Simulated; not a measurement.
# Stack of 1T-BiSI under bismuthene, shifted by two thirds of the diagonal in a perpendicular field, part 2 of 3

Wanted: the out-of-plane response of the stack of 1T-BiSI under bismuthene, shifted by two thirds of the diagonal. A positive field points along +c.

Plane-wave DFT, PBE-D3(BJ), built-in PAW (the session's first sound run).

So far. Step 2 (Relaxing the slab): The lattice constant a goes from 4.288 to 4.188 Å.

**3. Atoms held, field 0**

A sawtooth potential applies the field, turning back in the middle of the vacuum. With the dipole correction the typed value is the field outside the slab. The induced dipole is small, so the SCF threshold is tight.

The cell differs from the one that the last finished run ended in (c 46.411 → 26.902 Å).

Input file input.yaml:

```yaml
crystal:
  lattice:
    - [4.1878553595, 0.0, 0.0]
    - [-2.0939276798, 3.6267891287, 0.0]
    - [0.0, 0.0, 26.9024666419]
  atoms:
    - { symbol: I, position: [0.6666666667, 0.3333333333, 0.3345418143] }
    - { symbol: Bi, position: [0.0, 0.0, 0.4144807742] }
    - { symbol: S, position: [0.3333333333, 0.6666666667, 0.4640356335] }
    - { symbol: Bi, position: [0.3333333333, 0.6666666667, 0.5983382983] }
    - { symbol: Bi, position: [0.0, 0.0, 0.6654581857] }
kpoints:
  mp_grid: { grid: [12, 12, 1] }
  band_path:
    path: [[0, 0, 0], [0.5, 0, 0], [0.33333333, 0.33333333, 0], [0, 0, 0]]
    npoints: 16
hamiltonian:
  xc: pbe
  dispersion: d3bj
scf:
  occupations: { method: fermi_dirac, width: 0.05 }
  convergence: { dr2_threshold: 1.0e-10 }
efield:
  axis: 3
  dipole_correction: true
  ramp_position: 0.97
  ramp_width: 0.06
  amplitude: 0
output:
  dos: { projected: true, e_range: [-6, 5] }
  bader: true
  write_potential: true
  write_density: true
  volumetric_format: npy
  elf: true
```

Started as:

```bash
dft run input.yaml --threads 4 --pin off --max-ram 6144MiB --backend cpu --events-out ev --progress --plain --runs-dir out
```

Numbers of over 12 decimals in the logs are rounded to 6 here.

What it wrote:

```text
[...]
Crystal: 5 atoms, lattice volume = 408.607 Å³
Basis set: ecut = 420 eV, 7883 PW (Γ)
Bands: 41, of which v1, the nominal top of the filled ones, is band 34 counted from 1 (33 counted from 0)
Symmetry: 6 space group operations
[...]
k-points: 19 of 144 (time reversal used)
[...]
SCF iter   1: F=—  HF=-45607.004129 eV  |F-HF|=—  |Δ(HF+E_count)|=         —  Δρ=1.17e-3  dr2=1.07e-1  ethr=1.77e-3  p=0.044 e·Å  D=1.95e-2 V/Å  ΔV_dip=-0.52 eV  dr2_dipole=3.63e-2  V_vac-E_F(+/−)=3.84/4.36 eV  ⟨swp⟩=12.4  Hψ=4358  notcnv=0
efield: sawtooth ramp at fractional position 0.9700 (set: `efield.ramp_position`, or a place that a band, a saddle search or an elastic batch's reference lends), width 0.0600; the density the first Hamiltonian is built on has a dipole p = 0.044 e·Å; the dipole correction subtracts the counter field D = 1.95e-2 V/Å, which shifts the + side's vacuum level by -0.52 eV against the − side's; the planar-averaged density in the ramp window peaks in size at 1.3e-5 e/Å³
[...]
SCF iter   2: F=—  HF=-45607.024930 eV  |F-HF|=—  |Δ(HF+E_count)|=   2.08e-2  Δρ=2.31e-3  dr2=3.59e-1  ethr=1.58e-4  p=-0.002 e·Å  D=-1.06e-3 V/Å  ΔV_dip=0.03 eV  dr2_dipole=6.22e-2  V_vac-E_F(+/−)=3.87/3.84 eV  ⟨swp⟩=3.2  Hψ=1304  notcnv=0  defer=14
[...]
SCF iter  14: F=-45606.992602 eV  HF=-45606.992602 eV  |F-HF|=1.46e-11  |Δ(HF+E_count)|=  2.18e-11  Δρ=2.48e-8  dr2=9.50e-12  ethr=1.00e-12  p=0.013 e·Å  D=5.88e-3 V/Å  ΔV_dip=-0.16 eV  dr2_dipole=2.62e-12  V_vac-E_F(+/−)=3.90/4.05 eV  ⟨swp⟩=1.0  Hψ=1628  notcnv=0
SCF 1 converged in 14 iterations: F = -45606.992602 eV  dr2 = 9.50e-12
[...]
NSCF: frozen V_eff on 49 k-points
efield: sawtooth ramp at fractional position 0.9700 (kept from the solve that this one continues, or follows in the run), width 0.0600; the density the first Hamiltonian is built on has a dipole p = 0.013 e·Å; the dipole correction subtracts the counter field D = 5.88e-3 V/Å, which shifts the + side's vacuum level by -0.16 eV against the − side's; the planar-averaged density in the ramp window peaks in size at 1.8e-6 e/Å³
[...]
SCF converged after 14 iterations
Free energy (F): -45606.992602 eV
[...]
Internal energy: -45606.985870 eV  (E = F + TS)
E sigma→0 (E₀):  -45606.989236 eV
Entropy (-TS):   -0.006732 eV (-1.346 meV/atom)
Fermi energy:    1.324883 eV
Dipole field:    D = 0.005875 V/Å  (p = 0.013266 e·Å, saw-weighted, corrected)
Work function:   Φ+ = 3.8958 eV   Φ− = 4.0539 eV
Levels:          The Fermi level and band energies are counted from a zero that moves with the ramp; work functions are not
[...]
--- Band table (eV; the first three rows and the last of 19) ---
  k-point 0: bands = [... 30 lower, -1.0598, 0.3113, 1.1857, 1.4411, 1.4411, 2.0979, 2.0979, 2.2317, ... 3 higher]
  k-point 1: bands = [... 30 lower, -1.0755, 0.2909, 0.6305, 1.2666, 1.3619, 2.1355, 2.2075, 2.8706, ... 3 higher]
  k-point 2: bands = [... 30 lower, -0.9422, -0.4852, 0.3429, 0.8783, 1.4912, 2.4395, 2.4776, 2.6274, ... 3 higher]
  k-point 18: bands = [... 30 lower, -1.8459, -1.1533, -0.9547, -0.8774, 2.1279, 2.8013, 3.0982, 3.2386, ... 3 higher]
--- Bader charges: 5 sites ---
  site symbol  charge [e]  shift [e]
     0      I     -0.4132     0.0000
     1     Bi      1.1808     0.0000
     2      S     -0.8261     0.0000
     3     Bi      0.0706     0.0000
     4     Bi     -0.0121     0.0000
  estimated error of the sums over rays = 3.2e-4 e
```

Elapsed: 11 s, on 4 threads of AMD EPYC 9R45, shared host; peak memory 1.1 GiB.

Numbers from this step:

```yaml
energy_at_zero_smearing: -45606.9892 eV
work_function_upper_face: 3.896 eV
work_function_lower_face: 4.054 eV
dipole_along_the_normal: 0.01327 e·Å
step_between_the_vacuum_levels: -0.1581 eV
```

Running mean over a fixed 2.5 Å (it still follows the layers) of the planar mean; the ramp of the sawtooth is left out. The electron's electrostatic potential energy less the Fermi level by z:

```csv
z (Å),electron's electrostatic potential energy less the Fermi level (eV)
3.5,4.05
4.0,4.05
4.5,4.05
5.0,4.05
5.5,4.04
6.0,4.01
6.5,3.87
7.0,3.28
7.5,2.12
8.0,0.923
8.5,-0.383
9.0,-1.42
9.5,-2.87
10.0,-4.98
10.5,-6.73
11.0,-7.53
11.5,-8.11
12.0,-7.26
12.5,-4.30
13.0,-1.36
13.5,0.613
14.0,1.78
14.5,1.06
15.0,-1.70
15.5,-4.11
16.0,-5.61
16.5,-7.66
17.0,-8.95
17.5,-7.65
18.0,-5.59
18.5,-4.09
19.0,-1.67
19.5,1.32
20.0,3.11
20.5,3.67
21.0,3.83
21.5,3.88
22.0,3.89
22.5,3.89
23.0,3.90
23.5,3.90
```

The density of states has structure finer than the step of the table below, so its rows give means over 0.25 eV, whole bins alone (the curve runs from -6 to 1.99 eV). Peaks (eV: height): -3.490: 13.2, -3.130: 13.2, -2.530: 11.2, 1.000: 10.5, 1.360: 12.4, 1.720: 12.0, 1.880: 8.90.

The density of states by energy, zero at the Fermi level; means over each step:

```csv
energy (eV),density of states (states/eV a cell)
-5.75,2.98
-5.50,1.81
-5.25,2.62
-5.00,2.37
-4.75,2.46
-4.50,3.34
-4.25,3.38
-4.00,1.95
-3.75,1.43
-3.50,6.21
-3.25,6.78
-3.00,5.62
-2.75,5.16
-2.50,6.20
-2.25,4.98
-2.00,2.71
-1.75,2.58
-1.50,2.53
-1.25,2.23
-1.00,2.29
-0.75,0.916
-0.50,0.529
-0.25,0.339
0.00,0.692
0.25,1.48
0.50,2.51
0.75,2.23
1.00,4.96
1.25,4.59
1.50,5.49
1.75,7.38
```

Projected DOS per atom over height of the atomic layer and energy from the Fermi level. Layers: I Bi S Bi Bi from below.

Ten even steps from '_' (0.00 states/eV) to '@' (2.97 states/eV), each cell a mean:
```
::@@==::::
..**::----
..==..----
__==..____
..==______
__________
__________
______....
______----
______----
______--==
--__--::::
%%..++----
##__==::::
@@__**--::
--__::::::
::..::____
==--==____
::::--____
::----____
..::..____
..::::____
```
Columns: height of the atomic layer (Å) from 9 to 17.9 (not evenly spaced); rows upwards: energy from the Fermi level (eV) from -5.96 to 1.96.

Electronic bands along the path, in eV, zero at the Fermi level:

```csv
point,band 31,band 32,band 33,band 34,band 35,band 36,band 37,band 38
Γ,-2.38,-1.01,-0.14,0.12,0.12,0.77,0.77,0.91
halfway,-2.55,-2.35,-1.12,-0.86,0.27,0.80,1.45,1.64
M,-2.91,-2.75,-2.00,-1.49,0.43,1.36,1.56,1.84
halfway,-3.13,-2.55,-2.26,-1.95,1.03,1.34,1.66,2.02
K,-3.17,-2.48,-2.28,-2.20,0.80,1.48,1.77,1.91
halfway,-2.62,-2.20,-1.93,-1.01,0.65,1.33,1.50,1.75
Γ,-2.38,-1.01,-0.14,0.12,0.12,0.77,0.77,0.91
```

Valence density in the ca plane at fractional y = 0.667, with atoms of S and Bi within 0.2 Å of it. It is the smooth field of the valence electrons, not physical close to the nuclei.

Ten steps, logarithmic in the rise over the least value, from '0' (0.0 e/Å³) to '9' (7.1 e/Å³), each cell a mean:
```
00000000000000001233332223222110000001122223
00000000000000001233332233321100000000111223
00000000000000001233332223221110000001112223
00000000000000001122222222222221000012233222
00000000000000000111111112344442100124554322
00000000000000000001100112355554211246887532
00000000000000000000000012455455311358998632
00000000000000000000000012455455311358999632
00000000000000000000000012355554211246887532
00000000000000000111111112344443101134555332
00000000000000001122222122223221000112333222
```
Columns run along c (16.0 Å, from fractional 0.08 to 0.67 of the cell), rows up along a (4.2 Å). Atoms in or near the plane, at fractional coordinates: S at (0.46, 0.33), Bi at (0.60, 0.33).

Electrostatic potential energy in the ca plane at fractional y = 0.667, with atoms of S and Bi within 0.2 Å of it. With pseudopotentials it is smooth inside the atoms' cores, unlike the true potential.

Ten even steps from '0' (-39 eV) to '9' (5 eV), each cell a mean:
```
99999999999999999988889887889999999999999988
99999999999999999988888877789999999999999987
99999999999999999988888887789999999999999988
99999999999999999999999888889999999999888998
99999999999999999999999999887789999987546889
99999999999999999999999999852147999972001589
99999999999999999999999999721115999850000279
99999999999999999999999999711205999850000279
99999999999999999999999999851137999862000489
99999999999999999999999999887679999986435789
99999999999999999999999988889999999998888898
```
Columns run along c (16.0 Å, from fractional 0.08 to 0.67 of the cell; values clipped at the 3rd and 97th percentile), rows up along a (4.2 Å). Atoms in or near the plane, at fractional coordinates: S at (0.46, 0.33), Bi at (0.60, 0.33).

ELF in the ca plane at fractional y = 0.667, with atoms of S and Bi within 0.2 Å of it. It is the smooth field of the valence electrons, not physical close to the nuclei.

Ten even steps from '0' (0.00) to '9' (0.91), each cell a mean:
```
00000000024688886323332221100001223344445554
00000000125788887433332100000000012334445655
00000000024688886323332211100001223344445554
00000000012567775212223555420024444444444442
00000000001234442101247888841146554444433211
00000000000001110001479889971155533344321100
00000000000000000002588327982155411243321000
00000000000000000002588317982255311243321000
00000000000000110001479879972155532343321000
00000000000134432101257899851146554444432211
00000000012467765212224566520024544444444432
```
Columns run along c (16.0 Å, from fractional 0.14 to 0.74 of the cell), rows up along a (4.2 Å). Atoms in or near the plane, at fractional coordinates: S at (0.46, 0.33), Bi at (0.60, 0.33).

The work function of the upper face is 3.90 eV.

**4. Single point, field 0.1 V/Å**

Changes to input.yaml since step 3:

```diff
@@ -27,6 +27,4 @@
   ramp_width: 0.06
-  amplitude: 0
+  amplitude: 0.1
 output:
-  dos: { projected: true, e_range: [-6, 5] }
-  bader: true
   write_potential: true
@@ -34,2 +32 @@
   volumetric_format: npy
-  elf: true
```

What it wrote:

```text
[...]
Crystal: 5 atoms, lattice volume = 408.607 Å³
Basis set: ecut = 420 eV, 7883 PW (Γ)
Bands: 41, of which v1, the nominal top of the filled ones, is band 34 counted from 1 (33 counted from 0)
Symmetry: 6 space group operations
[...]
k-points: 19 of 144 (time reversal used)
[...]
k-point 0: bands = [... 30 lower, -1.0695, 0.3458, 1.1798, 1.4641, 1.4641, 2.0972, 2.0972, 2.2633, ... 3 higher]
  k-point 1: bands = [... 30 lower, -1.0850, 0.3269, 0.6520, 1.2896, 1.3578, 2.1324, 2.2067, 2.9033, ... 3 higher]
  k-point 2: bands = [... 30 lower, -0.9438, -0.4585, 0.3712, 0.9014, 1.4894, 2.4452, 2.4766, 2.6464, ... 3 higher]
  k-point 18: bands = [... 30 lower, -1.8578, -1.1443, -0.9411, -0.8561, 2.1549, 2.7996, 3.0948, 3.2355, ... 3 higher]
[key lines of the parts left out:]
SCF converged after 16 iterations
Free energy (F): -45606.998649 eV
Fermi energy:    1.332561 eV
Dipole field:    D = 0.047683 V/Å  (p = 0.107673 e·Å, saw-weighted, corrected)
```

Elapsed: 6.5 s, on 4 threads; peak memory 0.99 GiB.

The dipole is 0.108 e·Å, 0.0944 e·Å from its value without field.

**5. Single point, field -0.1 V/Å**

Changes to input.yaml since step 4:

```diff
@@ -27,3 +27,3 @@
   ramp_width: 0.06
-  amplitude: 0.1
+  amplitude: -0.1
 output:
```

What it wrote:

```text
[...]
Crystal: 5 atoms, lattice volume = 408.607 Å³
Basis set: ecut = 420 eV, 7883 PW (Γ)
Bands: 41, of which v1, the nominal top of the filled ones, is band 34 counted from 1 (33 counted from 0)
Symmetry: 6 space group operations
[...]
k-points: 19 of 144 (time reversal used)
[...]
k-point 0: bands = [... 30 lower, -1.0504, 0.2746, 1.1913, 1.4157, 1.4157, 2.0984, 2.0984, 2.1975, ... 3 higher]
  k-point 1: bands = [... 30 lower, -1.0663, 0.2526, 0.6070, 1.2411, 1.3656, 2.1381, 2.2081, 2.8346, ... 3 higher]
  k-point 2: bands = [... 30 lower, -0.9410, -0.5142, 0.3126, 0.8528, 1.4927, 2.4292, 2.4785, 2.6096, ... 3 higher]
  k-point 18: bands = [... 30 lower, -1.8341, -1.1666, -0.9664, -0.9006, 2.0985, 2.8024, 3.1013, 3.2415, ... 3 higher]
[key lines of the parts left out:]
SCF converged after 15 iterations
Free energy (F): -45606.995994 eV
Fermi energy:    1.316191 eV
Dipole field:    D = -0.035913 V/Å  (p = -0.081095 e·Å, saw-weighted, corrected)
```

Elapsed: 6.6 s, on 4 threads; peak memory 0.99 GiB; 25 s of CPU time.

The dipole is -0.0811 e·Å, -0.0944 e·Å from its value without field.

**6. Atoms held, field 0.2 V/Å**

Changes to input.yaml since step 5:

```diff
@@ -27,3 +27,3 @@
   ramp_width: 0.06
-  amplitude: -0.1
+  amplitude: 0.2
 output:
```

What it wrote:

```text
[...]
Crystal: 5 atoms, lattice volume = 408.607 Å³
Basis set: ecut = 420 eV, 7883 PW (Γ)
Bands: 41, of which v1, the nominal top of the filled ones, is band 34 counted from 1 (33 counted from 0)
Symmetry: 6 space group operations
[...]
k-points: 19 of 144 (time reversal used)
[...]
k-point 0: bands = [... 30 lower, -1.0795, 0.3782, 1.1733, 1.4851, 1.4851, 2.0960, 2.0960, 2.2926, ... 3 higher]
  k-point 1: bands = [... 30 lower, -1.0948, 0.3609, 0.6715, 1.3107, 1.3532, 2.1287, 2.2054, 2.9332, ... 3 higher]
  k-point 2: bands = [... 30 lower, -0.9459, -0.4341, 0.3980, 0.9225, 1.4871, 2.4471, 2.4751, 2.6659, ... 3 higher]
  k-point 18: bands = [... 30 lower, -1.8700, -1.1390, -0.9262, -0.8363, 2.1800, 2.7972, 3.0909, 3.2319, ... 3 higher]
[key lines of the parts left out:]
SCF converged after 16 iterations
Free energy (F): -45607.014139 eV
Fermi energy:    1.339180 eV
Dipole field:    D = 0.089514 V/Å  (p = 0.202133 e·Å, saw-weighted, corrected)
```

Elapsed: 6.5 s, on 4 threads; peak memory 0.98 GiB; 25 s of CPU time.

The dipole is 0.202 e·Å, 0.189 e·Å from its value without field.

**7. Atoms held, field -0.2 V/Å**

Changes to input.yaml since step 6:

```diff
@@ -27,3 +27,3 @@
   ramp_width: 0.06
-  amplitude: 0.2
+  amplitude: -0.2
 output:
```

What it wrote:

```text
[...]
Crystal: 5 atoms, lattice volume = 408.607 Å³
Basis set: ecut = 420 eV, 7883 PW (Γ)
Bands: 41, of which v1, the nominal top of the filled ones, is band 34 counted from 1 (33 counted from 0)
Symmetry: 6 space group operations
[...]
k-points: 19 of 144 (time reversal used)
[...]
k-point 0: bands = [... 30 lower, -1.0409, 0.2354, 1.1968, 1.3877, 1.3877, 2.0990, 2.0990, 2.1601, ... 3 higher]
  k-point 1: bands = [... 30 lower, -1.0570, 0.2118, 0.5811, 1.2130, 1.3693, 2.1403, 2.2088, 2.7945, ... 3 higher]
  k-point 2: bands = [... 30 lower, -0.9401, -0.5460, 0.2802, 0.8246, 1.4940, 2.4131, 2.4793, 2.5941, ... 3 higher]
  k-point 18: bands = [... 30 lower, -1.8223, -1.1849, -0.9758, -0.9258, 2.0667, 2.8030, 3.1042, 3.2443, ... 3 higher]
[key lines of the parts left out:]
SCF converged after 14 iterations
Free energy (F): -45607.008819 eV
Fermi energy:    1.306427 eV
Dipole field:    D = -0.077674 V/Å  (p = -0.175396 e·Å, saw-weighted, corrected)
```

Run time: 6.5 s. Hardware: 4 threads; peak memory 0.98 GiB; 25 s of CPU time.

The dipole is -0.175 e·Å, -0.189 e·Å from its value without field.

**8. Atoms held, field 0.35 V/Å**

Changes to input.yaml since step 7:

```diff
@@ -27,4 +27,6 @@
   ramp_width: 0.06
-  amplitude: -0.2
+  amplitude: 0.35
 output:
+  dos: { projected: true, e_range: [-6, 5] }
+  bader: true
   write_potential: true
@@ -32 +34,2 @@
   volumetric_format: npy
+  elf: true
```

What it wrote:

```text
[...]
Crystal: 5 atoms, lattice volume = 408.607 Å³
Basis set: ecut = 420 eV, 7883 PW (Γ)
Bands: 41, of which v1, the nominal top of the filled ones, is band 34 counted from 1 (33 counted from 0)
Symmetry: 6 space group operations
[...]
k-points: 19 of 144 (time reversal used)
[...]
k-point 18: bands = [... 30 lower, -1.8890, -1.1368, -0.9025, -0.8094, 2.2143, 2.7919, 3.0836, 3.2251, ... 3 higher]
--- Bader charges: 5 sites ---
  site symbol  charge [e]  shift [e]
     0      I     -0.4350     0.0000
     1     Bi      1.1719     0.0000
     2      S     -0.8203     0.0000
     3     Bi      0.0603     0.0000
     4     Bi      0.0230     0.0000
  estimated error of the sums over rays = 2.5e-4 e
[key lines of the parts left out:]
SCF converged after 15 iterations
Free energy (F): -45607.055088 eV
Fermi energy:    1.346921 eV
Dipole field:    D = 0.152284 V/Å  (p = 0.343874 e·Å, saw-weighted, corrected)
```

The job ended after 11 s (4 threads; peak memory 1.1 GiB).

The dipole is 0.344 e·Å, 0.331 e·Å from its value without field.

[end of part 2 of 3]

[Logs are printed without paths, hosts, clocks, repeated set-up lines and the standing remarks that a program may print on its own settings, such as how far it seeks lower states.]

[Hosts, paths, dates, database ids (printed as entryN), source tags and the programs' standing remarks are cut or masked in the printed files.]

[Maps of the electrostatic potential energy from the program leave out the sawtooth potential of an applied field or a dipole correction, so their vacuum need not be flat; planar profiles and work functions include it.]

[The density of states shown here was stored with 400 of the rows of the run's finer table, so its peaks can read low, often by over a quarter, or be missed, and its means over a window can be off by a tenth or more.]
